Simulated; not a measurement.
# Photoemission of C(111) with Li, part 2 of 4

Wanted: the XPS lines and the band structure of C(111) with Li.

DFT, PBE, plane-wave PAW, scalar-relativistic; PAW set soft_1.

So far, gap on the k-mesh (eV): step 2 (relaxing the atoms) 0.404.

### Step 3. Layer-resolved bands, DOS and potential

The main run: bands along the zone's path, each state's share in the top and middle regions, the DOS and the planar potential. The cell holds 4 small cells, so the bands are unfolded.

Contents of input.yaml:

```yaml
crystal:
  lattice:
    - [5.044499777, 0.0, 0.0]
    - [2.5222498885, 4.3686649563, 0.0]
    - [0.0, 0.0, 21.7336689229]
  atoms:
    - { symbol: Li, position: [0.0, 0.0, 0.681311385] }
    - { symbol: Li, position: [0.5, 0.0, 0.681311385] }
    - { symbol: Li, position: [0.0, 0.5, 0.681311385] }
    - { symbol: Li, position: [0.5, 0.5, 0.681311385] }
    - { symbol: C, position: [0.0, 0.0, 0.5838945641] }
    - { symbol: C, position: [0.5, 0.0, 0.5838945641] }
    - { symbol: C, position: [0.0, 0.5, 0.5838945641] }
    - { symbol: C, position: [0.5, 0.5, 0.5838945641] }
    - { symbol: C, position: [0.8333333333, 0.3333333333, 0.5661778101] }
    - { symbol: C, position: [0.3333333333, 0.3333333333, 0.5661778101] }
    - { symbol: C, position: [0.8333333333, 0.8333333333, 0.5661778101] }
    - { symbol: C, position: [0.3333333333, 0.8333333333, 0.5661778101] }
    - { symbol: C, position: [0.8333333333, 0.3333333333, 0.4909588745] }
    - { symbol: C, position: [0.3333333333, 0.3333333333, 0.4909588745] }
    - { symbol: C, position: [0.8333333333, 0.8333333333, 0.4909588745] }
    - { symbol: C, position: [0.3333333333, 0.8333333333, 0.4909588745] }
    - { symbol: C, position: [0.1666666667, 0.1666666667, 0.4684545827] }
    - { symbol: C, position: [0.6666666667, 0.1666666667, 0.4684545827] }
    - { symbol: C, position: [0.1666666667, 0.6666666667, 0.4684545827] }
    - { symbol: C, position: [0.6666666667, 0.6666666667, 0.4684545827] }
    - { symbol: C, position: [0.1666666667, 0.1666666667, 0.396842895] }
    - { symbol: C, position: [0.6666666667, 0.1666666667, 0.396842895] }
    - { symbol: C, position: [0.1666666667, 0.6666666667, 0.396842895] }
    - { symbol: C, position: [0.6666666667, 0.6666666667, 0.396842895] }
    - { symbol: C, position: [0.0, 0.0, 0.373153747] }
    - { symbol: C, position: [0.5, 0.0, 0.373153747] }
    - { symbol: C, position: [0.0, 0.5, 0.373153747] }
    - { symbol: C, position: [0.5, 0.5, 0.373153747] }
    - { symbol: H, position: [0.0, 0.0, 0.322080916] }
    - { symbol: H, position: [0.5, 0.0, 0.322080916] }
    - { symbol: H, position: [0.0, 0.5, 0.322080916] }
    - { symbol: H, position: [0.5, 0.5, 0.322080916] }
kpoints:
  mp_grid: { grid: [6, 6, 1] }
scf:
  occupations: { method: fermi_dirac, width: 0.02 }
  n_extra_bands: 23
hamiltonian:
  xc: pbe
  pseudopotentials: { kind: paw, paw: { folder: soft_1 } }
output:
  forces: true
  write_potential: true
  volumetric_format: []
  dos:
    projected:
      site_lists:
        adsorbate: [0, 1, 2, 3]
        layer_1: [4, 5, 6, 7]
        layer_2: [8, 9, 10, 11]
        layer_3: [12, 13, 14, 15]
        middle: [16, 17, 18, 19]
        other_layers: [20, 21, 22, 23, 24, 25, 26, 27, 28, 29, 30, 31]
    de: 0.05
    e_range: [-30, 12]
    method: { smearing: { sigma: 0.12, scheme: gaussian } }
  eigenstates:
    kpoints:
      - [0.33333333, -0.33333333, 0.0]
      - [0.25, -0.375, 0.0]
      - [0.16666667, -0.41666667, 0.0]
      - [0.08333333, -0.45833333, 0.0]
      - [0.0, 0.5, 0.0]
      - [-0.08333333, 0.45833333, 0.0]
      # [... 29 more points ...]
      - [0.25, 0.5, 0.0]
      - [0.29166667, -0.41666667, 0.0]
    e_range: [-8.0, 6.0]
    unfold:
      supercell_matrix: [[2, 0, 0], [0, 2, 0], [0, 0, 1]]
      layers:
        axis: 3
        edges: [0.138035, 0.424818, 0.424918, 0.575594, 0.575694, 0.865355]
efield:
  axis: 3
  dipole_correction: true
```

Launch:

```
dft run input.yaml --threads 4 --pin off --max-ram 11264MiB --backend cpu --events-out ev --progress --plain --runs-dir out
```

Numbers of over 12 decimals in the logs are rounded to 6 here.

Output:

```text
[...]
Crystal: 32 atoms, lattice volume = 478.961 Å³
Basis set: ecut = 420 eV, 9439 PW (Γ), exchange–correlation on 72×72×300 points (8 copies of the dense FFT grid, shifted against one another)
Bands: 79, of which v1, the nominal top of the filled ones, is band 56 counted from 1 (55 counted from 0)
Symmetry: 24 space group operations
[...]
k-points: 7 of 36 (time reversal used)
[...]
SCF iter   1: F=—  HF=-6909.550855 eV  |F-HF|=—  |Δ(HF+E_count)|=         —  Δρ=8.59e-2  dr2=6.55e1  ethr=3.10e-3  p=0.000 e·Å  D=9.14e-7 V/Å  ΔV_dip=-0.00 eV  dr2_dipole=4.30e0  V_vac-E_F(+/−)=8.54/8.54 eV  ⟨swp⟩=13.0  Hψ=3970  notcnv=0  defer=36
[...]
SCF iter  15: F=-6895.542463 eV  HF=-6895.542463 eV  |F-HF|=6.14e-8  |Δ(HF+E_count)|=   2.67e-7  Δρ=2.48e-6  dr2=4.77e-8  ethr=8.93e-11  p=-0.165 e·Å  D=-6.22e-2 V/Å  ΔV_dip=1.35 eV  dr2_dipole=9.18e-10  V_vac-E_F(+/−)=3.91/2.56 eV  ⟨swp⟩=34.9  Hψ=7238  notcnv=0
[...]
SCF 1 converged in 15 iterations: F = -6895.542463 eV  dr2 = 4.77e-8
[...]
NSCF: frozen V_eff on 37 k-points
efield: sawtooth ramp at fractional position 0.9517 (kept from the solve that this one continues, or follows in the run), width 0.1000; the density the first Hamiltonian is built on has a dipole p = -0.165 e·Å; the dipole correction subtracts the counter field D = -6.22e-2 V/Å, which shifts the + side's vacuum level by +1.35 eV against the − side's; the planar-averaged density in the ramp window peaks in size at 2.1e-5 e/Å³
[...]
SCF converged after 15 iterations
Free energy (F): -6895.542463 eV
[...]
Internal energy: -6895.542457 eV  (E = F + TS)
E sigma→0 (E₀):  -6895.542460 eV
Entropy (-TS):   -0.000005 eV (-0.000 meV/atom)
Fermi energy:    2.360527 eV
Dipole field:    D = -0.062142 V/Å  (p = -0.164483 e·Å, saw-weighted, corrected)
Work function:   Φ+ = 3.9077 eV   Φ− = 2.5573 eV
[...]
--- Forces (eV/Å), atoms counted from 1 ---
  atom   1  Li    -0.00000000     0.00000000     0.00122586
  atom   2  Li    -0.00000000     0.00000000     0.00122586
  atom   3  Li    -0.00000000     0.00000000     0.00122586
  atom   4  Li    -0.00000000     0.00000000     0.00122586
  atom   5  C      0.00000000     0.00000000    -0.00382635
  atom   6  C      0.00000000     0.00000000    -0.00382635
  atom   7  C     -0.00000000     0.00000000    -0.00382635
  atom   8  C      0.00000000     0.00000000    -0.00382635
  atom   9  C     -0.00000000    -0.00000000    -0.00157861
  atom  10  C     -0.00000000    -0.00000000    -0.00157861
  atom  11  C     -0.00000000    -0.00000000    -0.00157861
  atom  12  C     -0.00000000    -0.00000000    -0.00157861
  atom  13  C     -0.00000000     0.00000000     0.00857020
  atom  14  C      0.00000000     0.00000000     0.00857020
  atom  15  C     -0.00000000     0.00000000     0.00857020
  atom  16  C      0.00000000     0.00000000     0.00857020
  atom  17  C      0.00000000    -0.00000000     0.01158464
  atom  18  C      0.00000000    -0.00000000     0.01158464
  atom  19  C     -0.00000000    -0.00000000     0.01158464
  atom  20  C     -0.00000000    -0.00000000     0.01158464
  atom  21  C     -0.00000000     0.00000000    -1.00424912
  atom  22  C     -0.00000000     0.00000000    -1.00424912
  atom  23  C     -0.00000000     0.00000000    -1.00424912
  atom  24  C     -0.00000000     0.00000000    -1.00424912
  atom  25  C      0.00000000    -0.00000000     0.83755600
  atom  26  C      0.00000000    -0.00000000     0.83755600
  atom  27  C      0.00000000    -0.00000000     0.83755600
  atom  28  C      0.00000000    -0.00000000     0.83755600
  atom  29  H      0.00000000    -0.00000000     0.15073151
  atom  30  H      0.00000000     0.00000000     0.15073151
  atom  31  H      0.00000000     0.00000000     0.15073151
  atom  32  H      0.00000000     0.00000000     0.15073151
  max |Σ_I F_I| component: 5.65e-5 eV/Å
--- Band table (eV; the first three rows and the last of 7) ---
  k-point 0: bands = [... 52 lower, 1.5160, 2.0753, 2.0753, 2.0753, 2.5302, 3.9788, 3.9788, 3.9788, ... 19 higher]
  k-point 1: bands = [... 52 lower, 1.2535, 2.0417, 2.0964, 2.0964, 2.6353, 3.8083, 4.0692, 4.0692, ... 19 higher]
  k-point 2: bands = [... 52 lower, 1.1711, 1.8981, 2.1212, 2.1212, 2.7911, 3.3642, 4.2521, 4.2521, ... 19 higher]
  k-point 6: bands = [... 52 lower, 1.8696, 1.8696, 1.8696, 2.0779, 3.2056, 3.2056, 3.2056, 6.1156, ... 19 higher]
```

Run time: 89 s. Hardware: 4 threads of Arm Neoverse V1, shared host; peak memory 1.8 GiB; 5.9 min of CPU time.

This step gave:

```
Fermi energy                                   : 2.361 eV
zero of energy                                 : valence-band maximum
share of occupied states in no projected shell : 0.0056 of the occupied states in the window
```

A(k,E), total over k along the path and E. Zero: valence-band maximum.

Ten even steps from '0' (0.02 eV⁻¹) to '9' (3.24 eV⁻¹), each cell a mean:
```
002100001321112320000000012200
000210000023333100000112231000
000022000000110000002332110000
000002321100000011232100000000
000000123332223333210000000000
222221100123332110011122222222
222223321012321001333322222222
000000123236874233210000000000
000000001497778731000000000000
000000001569997441000000000000
000000003455445523200000000000
000000024455775542320000000000
000001243644236444233211000000
000133345451013655643344310000
012311367753224575356444543210
332101544422222345313554332333
222115333200000213431122332122
533354444100000023234221233445
421155322000000021324665444234
122344541000000003332134545520
003524340000000003330012342200
003332443100000024430023354110
```
Columns: k along the path (Å⁻¹) from 0 to 3.93; rows upwards: E (eV) from -7.47 to 2.74.

A(k,E), top over k along the path and E. Zero: valence-band maximum.

Ten even steps from '_' (0.01 eV⁻¹) to '@' (1.36 eV⁻¹), each cell a mean:
```
____**--________________________________________..::**==____
____..**--______________________________..::==++**##==______
______::**==..________________________..++##**++==::________
________..++**--::..____________..::==**==::....____________
________....::======----::::--==++++==::..__________________
------==----::......::------::..........::::----------------
====------==**==::......::........::++++++========----======
____________..==**==::======----****--....__________________
______________..::**@@%%####@@@@++..________________________
________________..--++%%@@@@**--::..________________________
________________::::--::..::----......______________________
______________..::..::........::::......____________________
____________..::..::..______....::::........________________
________......::::....________::::::::............__________
____....____..::::::..........::::....::::......::::....____
::::..______::......__........__....____..::::::....__....::
..________::......________________....______........______..
______..::::....__________________..____________........____
________::....______________________..............::::______
______......::..____________________....______......::..____
____..::__::....____________________....______________..____
____::............______________........________________..__
```
Columns: k along the path (Å⁻¹) from 0 to 3.93; rows upwards: E (eV) from -7.47 to 2.74.

A(k,E), middle over k along the path and E. Zero: valence-band maximum.

Ten even steps from '0' (0.01 eV⁻¹) to '9' (1.53 eV⁻¹), each cell a mean:
```
000000000000000000000000000000
000000000000000000000000000000
000000000000000000000000000000
000000111000000000110000000000
000000012222122222100000000000
111111000012221100001111111111
111112100002321000122222111111
000000001027884111100000000000
000000000265456520000000000000
000000001555565441000000000000
000000003454434424200000000000
000000025357995532331000000000
000001243656237453234211000000
000133345461113764533455310000
012311366752224576345444553210
453101644521222346312444332344
322115333200000223531122232123
432355345100000033235321223444
210144332000000021334776443222
012343542000000003231135644410
003624340000000003330011342200
003232452100000013330022253110
```
Columns: k along the path (Å⁻¹) from 0 to 3.93; rows upwards: E (eV) from -7.47 to 2.74.

A(k,E), bottom over k along the path and E. Zero: valence-band maximum.

Values in eV⁻¹, 12 rows by 16 columns, each cell a mean:
```
0.00 0.00 0.01 0.03 0.27 0.70 0.64 0.67 0.61 0.10 0.02 0.01 0.01 0.01 0.01 0.00
0.00 0.00 0.01 0.02 0.05 0.11 0.19 0.16 0.08 0.03 0.02 0.01 0.01 0.01 0.00 0.00
0.00 0.01 0.01 0.03 0.08 0.16 0.21 0.19 0.12 0.05 0.02 0.01 0.01 0.01 0.01 0.00
0.01 0.01 0.02 0.04 0.04 0.08 0.28 0.18 0.06 0.04 0.03 0.03 0.03 0.02 0.01 0.01
0.00 0.01 0.01 0.02 0.06 0.34 0.66 0.53 0.21 0.05 0.02 0.01 0.01 0.01 0.01 0.00
0.01 0.01 0.02 0.03 0.19 0.62 0.69 0.75 0.42 0.19 0.04 0.02 0.02 0.01 0.01 0.01
0.01 0.02 0.06 0.17 0.45 0.65 0.56 0.61 0.56 0.34 0.24 0.10 0.06 0.03 0.02 0.01
0.03 0.14 0.33 0.43 0.76 0.59 0.19 0.31 0.79 0.67 0.66 0.41 0.36 0.24 0.09 0.03
0.15 0.22 0.13 0.49 0.59 0.39 0.31 0.31 0.48 0.46 0.34 0.60 0.62 0.42 0.23 0.15
0.67 0.43 0.47 0.48 0.38 0.06 0.03 0.04 0.17 0.35 0.33 0.36 0.25 0.40 0.41 0.67
0.50 0.36 0.58 0.56 0.23 0.02 0.01 0.02 0.07 0.35 0.38 0.44 0.58 0.59 0.71 0.52
0.06 0.43 0.43 0.53 0.30 0.04 0.01 0.01 0.11 0.47 0.26 0.13 0.56 0.73 0.35 0.09
```
Columns: k along the path (Å⁻¹) from 0 to 3.93; rows upwards: E (eV) from -7.47 to 2.74.

Peaks of A(k,E) at the labelled points: for each region the eleven nearest the zero at most, each over 6 % of that point's highest, less those above the energy where the solved bands run out; weight and spread sum the levels within three half widths or 0.3 eV, so near peaks share levels. Peaks of the spectral function, the first 40 of 60 rows:

| point | weight on | E (eV) | A (1/eV) | weight near the peak | rms spread of levels (eV) |
| --- | --- | --- | --- | --- | --- |
| K | total | -5.73 | 2.162 | 2 | 0.152 |
| K | total | -5.51 | 2.191 | 2 | 0.152 |
| K | total | -4.61 | 1.722 | 1 | 0 |
| K | total | -0.05 | 1.605 | 1 | 0 |
| K | top | -4.61 | 0.435 | 0.268 | 0 |
| K | top | -0.05 | 1.11 | 0.693 | 0 |
| K | middle | -5.47 | 1.001 | 0.685 | 0.119 |
| K | middle | -4.61 | 1.133 | 0.68 | - |
| K | middle | -0.05 | 0.481 | 0.3 | 0 |
| K | bottom | -5.77 | 1.559 | 1.244 | 0.14 |
| K | bottom | -4.65 | 0.155 | 0.052 | 0 |
| Γ | total | -4.23 | 1.674 | 1 | 0 |
| Γ | total | -2.51 | 3.422 | 2 | 0 |
| Γ | total | -1.47 | 5.078 | 3 | 0.003 |
| Γ | total | -0.61 | 3.54 | 2 | 0 |
| Γ | total | 0.39 | 1.819 | 1 | 0 |
| Γ | total | 2.13 | 1.718 | 1 | 0 |
| Γ | top | -4.23 | 0.351 | 0.21 | 0 |
| Γ | top | -2.49 | 0.206 | 0.07 | 0 |
| Γ | top | -1.47 | 2.156 | 1.324 | 0.003 |
| Γ | top | -0.63 | 0.823 | 0.43 | - |
| Γ | top | 0.39 | 0.765 | 0.446 | - |
| Γ | middle | -4.23 | 0.646 | 0.381 | 0 |
| Γ | middle | -2.51 | 2.123 | 1.29 | 0 |
| Γ | middle | -1.47 | 1.363 | 0.748 | 0.001 |
| Γ | middle | -0.61 | 1.907 | 1.132 | 0 |
| Γ | middle | 0.39 | 0.655 | 0.352 | 0 |
| Γ | bottom | -4.23 | 0.675 | 0.409 | 0 |
| Γ | bottom | -2.51 | 1.091 | 0.64 | 0 |
| Γ | bottom | -1.49 | 1.552 | 0.924 | 0.001 |
| Γ | bottom | -0.61 | 0.801 | 0.436 | 0 |
| Γ | bottom | 0.39 | 0.384 | 0.199 | 0 |
| Γ | bottom | 2.13 | 1.263 | 0.777 | 0 |
| M | total | -7.21 | 1.716 | 1 | 0 |
| M | total | -6.19 | 2.229 | 2 | 0.151 |
| M | total | -5.97 | 2.224 | 2 | 0.151 |
| M | total | -4.65 | 1.955 | 2 | 0.243 |
| M | total | -4.19 | 2.015 | 2 | 0.243 |
| M | total | -3.55 | 1.823 | 1 | 0 |
| M | total | -0.05 | 1.629 | 1 | 0 |

The DOS has structure finer than the step of the table below, so its rows give means over 2 eV, whole bins alone (the curve runs from -22.7 to 6.41 eV). Peaks (eV: height): total -5.3: 16.3, -4.0: 19.7, -0.1: 17.8, 5.9: 14.2; C 2p -6.6: 11.7, -5.3: 15.1, -4.0: 17.7, 0.0: 13.9; C 2s -16.4: 3.53, -15.9: 4.09, -15.1: 4.15, -10.3: 3.63; H 1s -7.3: 0.965, -3.9: 1.10, 4.1: 0.954, 5.0: 1.28; Li 2s -0.6: 2.61, -0.2: 2.73, 1.1: 1.96, 1.6: 3.45.

* holds the states left over by the projection beside any projected weight of its own. Table of DOS by E, zero at the valence-band maximum; means over each step; values in states/eV/cell:

| E (eV) | total | C 2p | C 2s | H 1s | Li 2s | Li 2p* |
| --- | --- | --- | --- | --- | --- | --- |
| -20 | 1.14 | 0.292 | 0.807 | 0.0213 | 0.00704 | 0 |
| -18 | 2.59 | 0.939 | 1.57 | 0.0463 | 0.0160 | 0 |
| -16 | 3.87 | 1.45 | 2.31 | 0.0682 | 0.0162 | 0 |
| -14 | 3.76 | 1.61 | 2.04 | 0.0894 | 0.00346 | 0 |
| -12 | 4.33 | 2.73 | 1.45 | 0.115 | 0.00496 | 0.0212 |
| -10 | 4.41 | 2.89 | 1.30 | 0.190 | 0.00467 | 0.0266 |
| -8 | 6.92 | 5.65 | 0.856 | 0.364 | 0.0208 | 0.0363 |
| -6 | 9.13 | 8.10 | 0.562 | 0.419 | 0.0124 | 0.0290 |
| -4 | 9.22 | 8.41 | 0.356 | 0.363 | 0.0612 | 0.0276 |
| -2 | 2.79 | 2.38 | 0.0804 | 0.00883 | 0.299 | 0.0215 |
| 0 | 4.94 | 3.17 | 0.258 | 0.0479 | 1.13 | 0.327 |
| 2 | 3.21 | 0.531 | 0.116 | 0.0978 | 1.06 | 1.40 |
| 4 | 3.62 | 0.444 | 0.259 | 0.405 | 0.0304 | 2.48 |

Sums over each group's atoms; a table of it gives point samples, which can step over narrow peaks. The DOS of the group by E, zero at the valence-band maximum; 7 of 12 lines; values in states/eV:

| E (eV) | other layers: C 2p | layer 1: C 2p | layer 2: C 2p | layer 3: C 2p | middle: C 2p | adsorbate: Li 2s | other layers: H 1s |
| --- | --- | --- | --- | --- | --- | --- | --- |
| -22 | 0 | 0 | 0 | 0 | 0 | 0 | 0 |
| -20 | 0.0535 | 0.0120 | 0.0146 | 0.0317 | 0.0308 | 0.00208 | 0.00806 |
| -18 | 0.267 | 0.134 | 0.115 | 0.161 | 0.209 | 0.0213 | 0.0542 |
| -16 | 0.690 | 0.305 | 0.299 | 0.356 | 0.323 | 0.0130 | 0.0894 |
| -14 | 0.433 | 0.249 | 0.271 | 0.308 | 0.189 | 0.00434 | 0.0760 |
| -12 | 0.807 | 0.320 | 0.240 | 0.537 | 0.604 | 0.00200 | 0.0307 |
| -10 | 0.514 | 0.204 | 0.375 | 0.212 | 0.229 | 0.00168 | 0.103 |
| -8 | 2.70 | 0.604 | 0.919 | 1.33 | 1.17 | 0.0364 | 0.369 |
| -6 | 3.61 | 1.19 | 1.91 | 1.70 | 1.28 | 0.0175 | 0.739 |
| -4 | 5.43 | 2.28 | 2.63 | 2.01 | 3.02 | 0.164 | 0.936 |
| -2 | 0.512 | 0.280 | 0.316 | 0.147 | 0.113 | 0.00205 | 0.00155 |
| 0 | 0.174 | 9.53 | 0.375 | 1.14 | 0.280 | 1.52 | 0.0197 |
| 2 | 0.0239 | 0.172 | 0.0265 | 0.0556 | 0.0128 | 1.00 | 0.0349 |
| 4 | 0.352 | 0.0426 | 0.00938 | 0.0543 | 0.0291 | 0.00164 | 0.672 |
| 6 | 1.46 | 0.194 | 0.380 | 0.725 | 0.622 | 0.185 | 0.489 |

This run's widths, added to any smearing of the DOS itself: Gaussian 0.1 eV, Lorentzian 0.2 eV plus 0.03 an eV of depth. Intensity against binding energy, zero at the valence-band maximum; values in % of the maximum within 13 eV:

| binding energy (eV) | 21.2 eV | 40.8 eV | 400 eV | 1486.7 eV | 8047.8 eV |
| --- | --- | --- | --- | --- | --- |
| 0 | 93.0 | 92.8 | 83.8 | 52.1 | 42.3 |
| 2 | 17.9 | 13.6 | 11.3 | 6.04 | 4.62 |
| 4 | 94.5 | 65.0 | 63.5 | 37.1 | 29.7 |
| 6 | 68.6 | 46.7 | 55.6 | 38.3 | 33.5 |
| 8 | 48.3 | 33.4 | 63.5 | 53.4 | 50.3 |
| 10 | 22.3 | 19.4 | 64.8 | 63.9 | 63.7 |
| 12 | - | 18.7 | 68.9 | 68.8 | 68.8 |
| 14 | - | 16.4 | 91.8 | 95.9 | 96.6 |
| 16 | - | 17.7 | 112 | 120 | 123 |
| 18 | - | 10.0 | 67.1 | 73.1 | 75.4 |
| 20 | - | 4.31 | 34.9 | 39.6 | 41.5 |
| 22 | - | 0.741 | 5.21 | 5.79 | 6.02 |

Maxima picked by a test of local sharpness, so broad peaks and shoulders can be missing; peaks within 0.45 eV of a curve's cut are left out. Valence peaks, by row, the first 40 of 64 rows:

| photon energy (eV) | binding energy (eV) | height (% of the maximum within 13 eV) | main shell | its share (%) |
| --- | --- | --- | --- | --- |
| 21.2 | 10.32 | 32.29 | C 2p | 85.87 |
| 21.2 | 9.266 | 24.96 | C 2p | 88.56 |
| 21.2 | 7.616 | 57.31 | C 2p | 91.98 |
| 21.2 | 6.066 | 69.11 | C 2p | 94.6 |
| 21.2 | 5.266 | 70.93 | C 2p | 96.29 |
| 21.2 | 4.016 | 95.05 | C 2p | 95.24 |
| 21.2 | 2.416 | 30 | C 2p | 98.05 |
| 21.2 | 1.516 | 22.96 | C 2p | 90.01 |
| 21.2 | 0.0661 | 100 | C 2p | 91.16 |
| 40.8 | 15.92 | 17.88 | C 2s | 54.97 |
| 40.8 | 14.87 | 20.01 | C 2s | 52.3 |
| 40.8 | 13.77 | 17.41 | C 2p | 50.1 |
| 40.8 | 11.32 | 26.91 | C 2p | 68.8 |
| 40.8 | 10.32 | 27.73 | C 2p | 71.31 |
| 40.8 | 9.316 | 20.98 | C 2p | 74.71 |
| 40.8 | 7.616 | 39.35 | C 2p | 85.82 |
| 40.8 | 6.066 | 47.11 | C 2p | 92.81 |
| 40.8 | 5.266 | 47.96 | C 2p | 94.47 |
| 40.8 | 4.016 | 65.44 | C 2p | 94.05 |
| 40.8 | 2.416 | 22.12 | C 2p | 95.81 |
| 40.8 | 1.516 | 18.74 | C 2p | 81.08 |
| 40.8 | 0.0661 | 100 | C 2p | 84.84 |
| 400 | 18.67 | 64.08 | C 2s | 96.26 |
| 400 | 15.92 | 112.9 | C 2s | 95.71 |
| 400 | 14.92 | 120.1 | C 2s | 95.34 |
| 400 | 13.77 | 95.64 | C 2s | 94.67 |
| 400 | 11.37 | 100 | C 2s | 88.55 |
| 400 | 10.32 | 96.44 | C 2s | 87.55 |
| 400 | 9.316 | 61.23 | C 2s | 85.11 |
| 400 | 7.616 | 75.65 | C 2s | 71.51 |
| 400 | 6.566 | 60.65 | C 2s | 60.71 |
| 400 | 6.216 | 59.15 | C 2s | 56.25 |
| 400 | 5.266 | 51.49 | C 2p | 52.59 |
| 400 | 4.016 | 64.11 | C 2p | 55.88 |
| 400 | 3.116 | 33.99 | C 2p | 56.9 |
| 400 | 0.0661 | 90.21 | C 2s | 50.09 |
| 1487 | 18.67 | 70.45 | C 2s | 99.14 |
| 1487 | 15.92 | 120.9 | C 2s | 99.03 |
| 1487 | 14.92 | 127.9 | C 2s | 98.96 |
| 1487 | 13.82 | 99.65 | C 2s | 98.8 |

[end of part 2 of 4]

[Logs are printed without paths, hosts, clocks, repeated set-up lines and the standing remarks that a program may print on its own settings, such as how far it seeks lower states.]

[Hosts, paths, dates, database ids (printed as entryN), source tags and the programs' standing remarks are cut or masked in the printed files.]

[Maps of the electrostatic potential energy from the program leave out the sawtooth potential of an applied field or a dipole correction, so their vacuum need not be flat; work functions include it.]
